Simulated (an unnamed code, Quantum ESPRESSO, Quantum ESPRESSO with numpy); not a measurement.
# GeCl2 (invented, CdI2 type): band edges in two programs, part 3 of 4

Wanted: the same band-edge quantities of GeCl2 (invented, CdI2 type) from two programs at one cell.

Quantum ESPRESSO 7.5 and the unnamed code; DFT PBEsol, scalar-relativistic, plane waves, GBRV ultrasoft pseudopotentials (the session's first sound run).

So far, gap on the ground-state mesh (eV): step 2 (ground state, Quantum ESPRESSO) 2.34.

## Step 5: Transport from the interpolated bands, Quantum ESPRESSO

Boltzmann transport with one relaxation time: doping only moves the chemical potential, and τ drops out of the Seebeck and Hall coefficients.

This step: DFT PBEsol, scalar-relativistic, plane waves, GBRV ultrasoft pseudopotentials (Quantum ESPRESSO with numpy post-processing).

Numbers from this step:

| Property | Result |
| --- | --- |
| hole density-of-states mass at 300 K | 2.48 m_e, all valleys |
| electron density-of-states mass at 300 K | 0.725 m_e, all valleys; rough where light |
| gap used | 2.342 eV |

Mean of the diagonal. The Seebeck coefficient by n-type doping:

```
n-type doping (cm^-3)  300 K (μV/K)  600 K (μV/K)  900 K (μV/K)
               1.0e17          -647          -737          -784
               1.0e18          -449          -538          -586
               3.0e18          -356          -444          -491
               1.0e19          -256          -341          -388
               3.0e19          -171          -250          -294
               1.0e20         -93.7          -155          -195
               3.0e20         -40.4         -78.9          -112
               1.0e21           -14         -32.5         -64.2
```

Mean of the diagonal. The Seebeck coefficient by p-type doping:

```
p-type doping (cm^-3)  300 K (μV/K)  600 K (μV/K)  900 K (μV/K)
               1.0e17           825           984          1039
               1.0e18           627           786           841
               3.0e18           533           691           746
               1.0e19           430           587           642
               3.0e19           338           494           548
               1.0e20           245           392           445
               3.0e20           177           304           352
               1.0e21           136           217           252
```

Settings: bands on 18×18×8 points, 1514 star functions (5 a point), sums on 90×90×50; no shift of the gap.

## Step 6: Deformation potentials, Quantum ESPRESSO

Levels of different cells share no zero. Differences between bands need none; single edges are taken against the potential at the nuclei and a deep semicore band.

This step gave:

- modulus for uniform scaling (Voigt): 13.2 GPa
- conduction volume potential: -1.62 eV, from the deepest semicore band
- valence volume potential: 0.24 eV, from the deepest semicore band
- longitudinal constants: 41.7, 41.7, 4.4 GPa, along x, y and z of the run's Cartesian frame, ions relaxed
- effective acoustic potentials: 1.95, 1.07 eV, electrons and holes, as the scattering model takes them: the volume part, with a shear part where a uniaxial potential or b and d were obtained; below cubic symmetry the r.m.s. over the strain directions that were run, each counted once
- bulk modulus: 4.1 GPa
- volume deformation potential of the gap: -1.86 eV, dE_gap/dlnV
- pressure coefficient of the gap: -261.6 meV/GPa

Central differences at +-0.01; hydro per unit volume strain; mean over a degenerate set; potential at the nuclei: smooth potential under a Gaussian of 0.2 Å, mean over atoms; neither reference gives absolute potentials. Deformation, by row:

```
strain        band  point  kx (Å⁻¹)  ky (Å⁻¹)  kz (Å⁻¹)  dE/d(strain), from the electrostatic potential at the nuclei (eV)  the same from the deepest semicore band (eV)  lowest branch less the mean (eV)  highest branch less the mean (eV)
 hydro  conduction      A         0         0    -0.504                                                             -2.678                                         -1.62                                 -                                  -
 hydro     valence      H     0.544    -0.942    -0.504                                                             -0.818                                          0.24                                 -                                  -
    xx  conduction      A         0         0    -0.504                                                             -4.176                                        -2.731                                 -                                  -
    xx     valence      H     0.544    -0.942    -0.504                                                             -0.464                                          0.98                                 -                                  -
    zz  conduction      A         0         0    -0.504                                                              0.252                                         0.402                                 -                                  -
    zz     valence      H     0.544    -0.942    -0.504                                                             -1.294                                        -1.144                                 -                                  -
```

One per cent more volume, by uniform scaling, moves the gap of 2.34 eV by -19 meV.

## Step 7: Zone-centre phonons and dielectric response, Quantum ESPRESSO

The response to fields and displacements at Γ gives ε∞, the Born charges and the optical modes.

This step: DFT PBEsol, scalar-relativistic, plane waves, GBRV ultrasoft pseudopotentials (Quantum ESPRESSO 7.5).

The input, ph.in:

```
phonons
&INPUTPH
  prefix = 'x'
  outdir = './tmp'
  fildyn = 'g.dyn'
  tr2_ph = 1.0d-16
  epsil  = .true.
/
0.000000000 0.000000000 0.000000000
```

The input, scf.in:

```
&CONTROL
  calculation = 'scf'
  prefix      = 'x'
  outdir      = './tmp'
  pseudo_dir  = './pseudo'
  tprnfor     = .true.
  tstress     = .true.
/
&SYSTEM
  ibrav       = 0
  nat         = 3
  ntyp        = 2
  ecutwfc     = 45.0
  ecutrho     = 270.0
  occupations = 'fixed'
  nbnd        = 16
/
&ELECTRONS
  conv_thr         = 1.0d-12
  mixing_beta      = 0.7
  electron_maxstep = 100
/
ATOMIC_SPECIES
 Ge     72.6300  Ge.upf
 Cl     35.4500  Cl.upf
CELL_PARAMETERS angstrom
     3.851353676    0.000000000    0.000000000
    -1.925676838    3.335370122    0.000000000
     0.000000000    0.000000000    6.236632778
ATOMIC_POSITIONS crystal
 Ge     0.000000000   0.000000000   0.000000000
 Cl     0.333333333   0.666666667   0.235286238
 Cl     0.666666667   0.333333333   0.764713762
K_POINTS automatic
 9 9 4 0 0 0
```

The run is started by

```
OMP_NUM_THREADS=1 mpirun -n 4 ph.x -nk 4 -in ph.in > ph.out
```

Output:

```text
[banner, memory and clock lines left out]
Program PHONON v.7.5

     ./tmp/x.save/

     IMPORTANT: XC functional enforced from input :
     Exchange-correlation= PBESOL
                           (   1   4  10   8   0   0   0)
     Any further DFT definition will be discarded
     Please, verify this is what you really want

     G-vector sticks info

     negative rho (up, down):  2.997E-02 0.000E+00
     Reading collected, re-writing distributed wavefunctions in ./tmp/

     Number and degeneracy of irreps per q-point
       N         xq(1)         xq(2)         xq(3)   N irreps
       1   0.000000000   0.000000000   0.000000000       6
        1   2   1   1   2   2

     Calculation of q =    0.0000000   0.0000000   0.0000000

     phonons

     bravais-lattice index     =            0
     lattice parameter (alat)  =       7.2780  a.u.
     unit-cell volume          =     540.6351 (a.u.)^3
     number of atoms/cell      =            3
     number of atomic types    =            2
     kinetic-energy cut-off    =      45.0000  Ry
     charge density cut-off    =     270.0000  Ry
     convergence threshold     =      1.0E-16
     beta                      =       0.7000
     number of iterations used =            4
     Exchange-correlation= PBESOL
                           (   1   4  10   8   0   0   0)

     celldm(1)=    7.27800  celldm(2)=    0.00000  celldm(3)=    0.00000
     celldm(4)=    0.00000  celldm(5)=    0.00000  celldm(6)=    0.00000

     crystal axes: (cart. coord. in units of alat)
               a(1) = (  1.0000  0.0000  0.0000 )
               a(2) = ( -0.5000  0.8660  0.0000 )
               a(3) = (  0.0000  0.0000  1.6193 )

     reciprocal axes: (cart. coord. in units 2 pi/alat)
               b(1) = (  1.0000  0.5774 -0.0000 )
               b(2) = (  0.0000  1.1547  0.0000 )
               b(3) = (  0.0000 -0.0000  0.6175 )

     Atoms inside the unit cell:

     Cartesian axes

     site n.  atom      mass           positions (alat units)
        1  Ge     72.6300   tau(    1) = (    0.00000    0.00000    0.00000  )
        2  Cl     35.4500   tau(    2) = (   -0.00000    0.57735    0.38101  )
        3  Cl     35.4500   tau(    3) = (    0.50000    0.28868    1.23833  )

     Computing dynamical matrix for
                    q = (   0.0000000   0.0000000   0.0000000 )

     13 Sym.Ops. (with q -> -q+G )

     G cutoff =  362.2668  (  40411 G-vectors)     FFT grid: ( 40, 40, 64)
     G cutoff =  241.5112  (  21951 G-vectors)  smooth grid: ( 32, 32, 54)
     number of k points=    43
                       cart. coord. in units 2pi/alat
        k(    1) = (   0.0000000   0.0000000   0.0000000), wk =   0.0061728
        k(    2) = (   0.0000000   0.0000000   0.1543843), wk =   0.0123457
        k(    3) = (   0.0000000   0.0000000  -0.3087687), wk =   0.0061728
        k(    4) = (   0.0000000   0.1283001   0.0000000), wk =   0.0370370
        k(    5) = (   0.0000000   0.1283001   0.1543843), wk =   0.0370370
        k(    6) = (   0.0000000   0.1283001  -0.3087687), wk =   0.0370370
        k(    7) = (   0.0000000   0.2566001   0.0000000), wk =   0.0370370
        k(    8) = (   0.0000000   0.2566001   0.1543843), wk =   0.0370370
        k(    9) = (   0.0000000   0.2566001  -0.3087687), wk =   0.0370370
        k(   10) = (   0.0000000   0.3849002   0.0000000), wk =   0.0370370
        k(   11) = (   0.0000000   0.3849002   0.1543843), wk =   0.0370370
        k(   12) = (   0.0000000   0.3849002  -0.3087687), wk =   0.0370370
        k(   13) = (   0.0000000   0.5132002   0.0000000), wk =   0.0370370
        k(   14) = (   0.0000000   0.5132002   0.1543843), wk =   0.0370370
        k(   15) = (   0.0000000   0.5132002  -0.3087687), wk =   0.0370370
        k(   16) = (   0.1111111   0.1924501   0.0000000), wk =   0.0370370
[...]
k(   36) = (   0.3333333   0.5773503  -0.3087687), wk =   0.0123457
        k(   37) = (   0.0000000   0.1283001  -0.1543843), wk =   0.0370370
        k(   38) = (   0.0000000   0.2566001  -0.1543843), wk =   0.0370370
        k(   39) = (   0.0000000   0.3849002  -0.1543843), wk =   0.0370370
        k(   40) = (   0.0000000   0.5132002  -0.1543843), wk =   0.0370370
        k(   41) = (  -0.1111111   0.3207501  -0.1543843), wk =   0.0740741
        k(   42) = (  -0.1111111   0.4490502  -0.1543843), wk =   0.0740741
        k(   43) = (  -0.2222222   0.5132002  -0.1543843), wk =   0.0740741

     PseudoPot. # 1 for Ge read from file:
     ./pseudo/Ge.upf
     Pseudo is Ultrasoft + core correction, Zval = 14.0
     Using radial grid of  873 points,  6 beta functions with:
                l(1) =   0
                l(2) =   0
                l(3) =   1
                l(4) =   1
                l(5) =   2
                l(6) =   2
     Q(r) pseudized with  8 coefficients,  rinner =    1.400   1.400   1.400
                                                       1.400   1.400

     PseudoPot. # 2 for Cl read from file:
     ./pseudo/Cl.upf
     Pseudo is Ultrasoft + core correction, Zval =  7.0
     Using radial grid of  909 points,  6 beta functions with:
                l(1) =   0
                l(2) =   0
                l(3) =   1
                l(4) =   1
                l(5) =   2
                l(6) =   2
     Q(r) pseudized with  8 coefficients,  rinner =    1.300   1.300   1.300
                                                       1.300   1.300

     Mode symmetry, D_3d (-3m)  point group:

     Electric field:
     Dielectric constant
     Born effective charges as d Force / d E

     Atomic displacements:
     There are    6 irreducible representations

     Representation     1      1 modes -  To be done

     Representation     2      2 modes -  To be done

     Representation     3      1 modes -  To be done

     Representation     4      1 modes -  To be done

     Representation     5      2 modes -  To be done

     Representation     6      2 modes -  To be done

     Alpha used in Ewald sum =   2.6000

     negative rho (up, down):  2.997E-02 0.000E+00

     Electric Fields Calculation

      thresh= 1.000E-02 alpha_mix =  0.700 |ddv_scf|^2 =  4.499E-06

      thresh= 2.121E-04 alpha_mix =  0.700 |ddv_scf|^2 =  1.190E-05

      thresh= 3.450E-04 alpha_mix =  0.700 |ddv_scf|^2 =  2.111E-08

      thresh= 1.453E-05 alpha_mix =  0.700 |ddv_scf|^2 =  1.069E-09

      thresh= 3.270E-06 alpha_mix =  0.700 |ddv_scf|^2 =  3.770E-11

      thresh= 6.140E-07 alpha_mix =  0.700 |ddv_scf|^2 =  1.826E-12

      thresh= 1.351E-07 alpha_mix =  0.700 |ddv_scf|^2 =  2.075E-13

      thresh= 4.556E-08 alpha_mix =  0.700 |ddv_scf|^2 =  4.976E-15

      thresh= 7.054E-09 alpha_mix =  0.700 |ddv_scf|^2 =  1.671E-16

      thresh= 1.293E-09 alpha_mix =  0.700 |ddv_scf|^2 =  2.634E-18

     End of electric fields calculation

          Dielectric constant in cartesian axis

          (       5.216343472       0.000000000       0.000000000 )
          (      -0.000000000       5.216343473       0.000000000 )
          (       0.000000000       0.000000000       3.133806828 )

          Effective charges (d Force / dE) in cartesian axis without acoustic sum rule applied (asr)

           atom    1  Ge    Mean Z*:        3.29655
      Ex  (        4.25683       -0.00000        0.00000 )
      Ey  (       -0.00000        4.25683        0.00000 )
      Ez  (        0.00000       -0.00000        1.37598 )
           atom    2  Cl    Mean Z*:       -1.64472
      Ex  (       -2.12485       -0.00000        0.00000 )
      Ey  (       -0.00000       -2.12485        0.00000 )
      Ez  (        0.00000        0.00000       -0.68447 )
           atom    3  Cl    Mean Z*:       -1.64472
      Ex  (       -2.12485       -0.00000        0.00000 )
      Ey  (        0.00000       -2.12485       -0.00000 )
      Ez  (       -0.00000       -0.00000       -0.68447 )

          Effective charges Sum: Mean:        0.00710
              0.00714       -0.00000        0.00000
             -0.00000        0.00714       -0.00000
              0.00000        0.00000        0.00703

          Effective charges (d Force / dE) in cartesian axis with asr applied:
           atom    1  Ge    Mean Z*:        3.29418
      E*x (        4.25445       -0.00000        0.00000 )
      E*y (       -0.00000        4.25445        0.00000 )
      E*z (        0.00000       -0.00000        1.37363 )
           atom    2  Cl    Mean Z*:       -1.64709
      E*x (       -2.12723        0.00000       -0.00000 )
      E*y (       -0.00000       -2.12723        0.00000 )
      E*z (        0.00000        0.00000       -0.68682 )
           atom    3  Cl    Mean Z*:       -1.64709
      E*x (       -2.12723       -0.00000       -0.00000 )
      E*y (        0.00000       -2.12723       -0.00000 )
      E*z (       -0.00000       -0.00000       -0.68682 )

     Representation #   1 mode #   1

     Self-consistent Calculation

      thresh= 1.000E-02 alpha_mix =  0.700 |ddv_scf|^2 =  1.981E-05

      thresh= 4.451E-04 alpha_mix =  0.700 |ddv_scf|^2 =  2.599E-05

      thresh= 5.098E-04 alpha_mix =  0.700 |ddv_scf|^2 =  6.955E-08

      thresh= 2.637E-05 alpha_mix =  0.700 |ddv_scf|^2 =  7.028E-10

      thresh= 2.651E-06 alpha_mix =  0.700 |ddv_scf|^2 =  3.761E-11

      thresh= 6.133E-07 alpha_mix =  0.700 |ddv_scf|^2 =  2.262E-13

[...]
End of self-consistent calculation

     Convergence has been achieved

     Representation #   2 modes #   2   3

     Self-consistent Calculation

[...]
End of self-consistent calculation

     Convergence has been achieved

     Representation #   3 mode #   4

     Self-consistent Calculation

[...]
End of self-consistent calculation

     Convergence has been achieved

     Representation #   4 mode #   5

     Self-consistent Calculation

[...]
End of self-consistent calculation

     Convergence has been achieved

     Representation #   5 modes #   6   7

     Self-consistent Calculation

[...]
End of self-consistent calculation

     Convergence has been achieved

     Representation #   6 modes #   8   9

     Self-consistent Calculation

      thresh= 1.000E-02 alpha_mix =  0.700 |ddv_scf|^2 =  3.701E-06

      thresh= 1.924E-04 alpha_mix =  0.700 |ddv_scf|^2 =  3.848E-07

      thresh= 6.204E-05 alpha_mix =  0.700 |ddv_scf|^2 =  4.738E-09

      thresh= 6.884E-06 alpha_mix =  0.700 |ddv_scf|^2 =  4.390E-10

      thresh= 2.095E-06 alpha_mix =  0.700 |ddv_scf|^2 =  2.704E-12

      thresh= 1.644E-07 alpha_mix =  0.700 |ddv_scf|^2 =  6.537E-14

      thresh= 2.557E-08 alpha_mix =  0.700 |ddv_scf|^2 =  1.453E-15

      thresh= 3.811E-09 alpha_mix =  0.700 |ddv_scf|^2 =  1.102E-17

     End of self-consistent calculation

     Convergence has been achieved

     Number of q in the star =    1
     List of q in the star:
          1   0.000000000   0.000000000   0.000000000

          Dielectric constant in cartesian axis

          (       5.216343472       0.000000000       0.000000000 )
          (      -0.000000000       5.216343473       0.000000000 )
          (       0.000000000       0.000000000       3.133806828 )

          Effective charges (d Force / dE) in cartesian axis without acoustic sum rule applied (asr)

           atom    1  Ge    Mean Z*:        3.29655
      Ex  (        4.25683       -0.00000        0.00000 )
      Ey  (       -0.00000        4.25683        0.00000 )
      Ez  (        0.00000       -0.00000        1.37598 )
           atom    2  Cl    Mean Z*:       -1.64472
      Ex  (       -2.12485       -0.00000        0.00000 )
      Ey  (       -0.00000       -2.12485        0.00000 )
      Ez  (        0.00000        0.00000       -0.68447 )
           atom    3  Cl    Mean Z*:       -1.64472
      Ex  (       -2.12485       -0.00000        0.00000 )
      Ey  (        0.00000       -2.12485       -0.00000 )
      Ez  (       -0.00000       -0.00000       -0.68447 )

          Effective charges Sum: Mean:        0.00710
              0.00714       -0.00000        0.00000
             -0.00000        0.00714       -0.00000
              0.00000        0.00000        0.00703

          Effective charges (d Force / dE) in cartesian axis with asr applied:
           atom    1  Ge    Mean Z*:        3.29418
      E*x (        4.25445       -0.00000        0.00000 )
      E*y (       -0.00000        4.25445        0.00000 )
      E*z (        0.00000       -0.00000        1.37363 )
           atom    2  Cl    Mean Z*:       -1.64709
      E*x (       -2.12723        0.00000       -0.00000 )
      E*y (       -0.00000       -2.12723        0.00000 )
      E*z (        0.00000        0.00000       -0.68682 )
           atom    3  Cl    Mean Z*:       -1.64709
      E*x (       -2.12723       -0.00000       -0.00000 )
      E*y (        0.00000       -2.12723       -0.00000 )
      E*z (       -0.00000       -0.00000       -0.68682 )

     Diagonalizing the dynamical matrix

     q = (    0.000000000   0.000000000   0.000000000 )

 **************************************************************************
     freq (    1) =      -0.717985 [THz] =     -23.949413 [cm-1]
     freq (    2) =      -0.717985 [THz] =     -23.949413 [cm-1]
     freq (    3) =      -0.650625 [THz] =     -21.702513 [cm-1]
     freq (    4) =       1.473937 [THz] =      49.165248 [cm-1]
     freq (    5) =       1.473937 [THz] =      49.165248 [cm-1]
     freq (    6) =       4.777484 [THz] =     159.359704 [cm-1]
     freq (    7) =       4.777484 [THz] =     159.359704 [cm-1]
     freq (    8) =       5.927286 [THz] =     197.712964 [cm-1]
     freq (    9) =       7.115754 [THz] =     237.356012 [cm-1]
 **************************************************************************

     Mode symmetry, D_3d (-3m)  point group:

     freq (   1-   2) =        -23.9  [cm-1]   --> E_u  L_3'       I
     freq (   3-   3) =        -21.7  [cm-1]   --> A_2u L_2'       I
     freq (   4-   5) =         49.2  [cm-1]   --> E_u  L_3'       I
     freq (   6-   7) =        159.4  [cm-1]   --> E_g  L_3        R
     freq (   8-   8) =        197.7  [cm-1]   --> A_1g L_1        R
     freq (   9-   9) =        237.4  [cm-1]   --> A_2u L_2'       I
```

ε∞:

```
5.22 0.00 0.00
0.00 5.22 0.00
0.00 0.00 3.13
```

Born charge (rows field, columns displacement), before the sum rule (e), principal values of the symmetric part by kind of site:

```
atom  atoms with these values    low  middle   high   mean
 Ge1                        1   1.38    4.26   4.26   3.30
 Cl2                        2  -2.12   -2.12  -0.68  -1.64
```

In full for Ge1:

```
4.26 0.00 0.00
0.00 4.26 0.00
0.00 0.00 1.38
```

Normalised displacements of the dynamical-matrix file; no sum rule. The modes at Γ (shares of kinetic energy by element, %) (negative means imaginary):

```
mode  frequency (cm⁻¹)     symmetry  Ge %  Cl %
   1             -23.9   E_u L_3' I    66    34
   2             -23.9   E_u L_3' I    66    34
   3             -21.7  A_2u L_2' I    51    49
   4              49.2   E_u L_3' I    34    66
   5              49.2   E_u L_3' I    34    66
   6             159.4    E_g L_3 R     0   100
   7             159.4    E_g L_3 R     0   100
   8             197.7   A_1g L_1 R     0   100
   9             237.4  A_2u L_2' I    49    51
```

Displacements in mode 2 (-23.9 cm⁻¹), the largest set to 1:
```
Ge1 -1.00  0.00  0.00
Cl2 -0.72  0.00  0.00
Cl3 -0.72  0.00  0.00
```

Displacements in mode 6 (159.4 cm⁻¹), the largest set to 1:
```
Ge1  0.00  0.00  0.00
Cl2  1.00  0.00  0.00
Cl3 -1.00  0.00  0.00
```

The three lowest modes stand at up to 24 cm⁻¹ in size, where pure translations would give zero.

[end of part 3 of 4]

[Launcher and loader lines and one remark on files are left out of these logs.]

[Logs are printed without paths, hosts, clocks, repeated set-up lines and the standing remarks that a program may print on its own settings, such as how far it seeks lower states.]

[Hosts, paths, dates, database ids (printed as entryN), source tags and the programs' standing remarks are cut or masked in the printed files.]
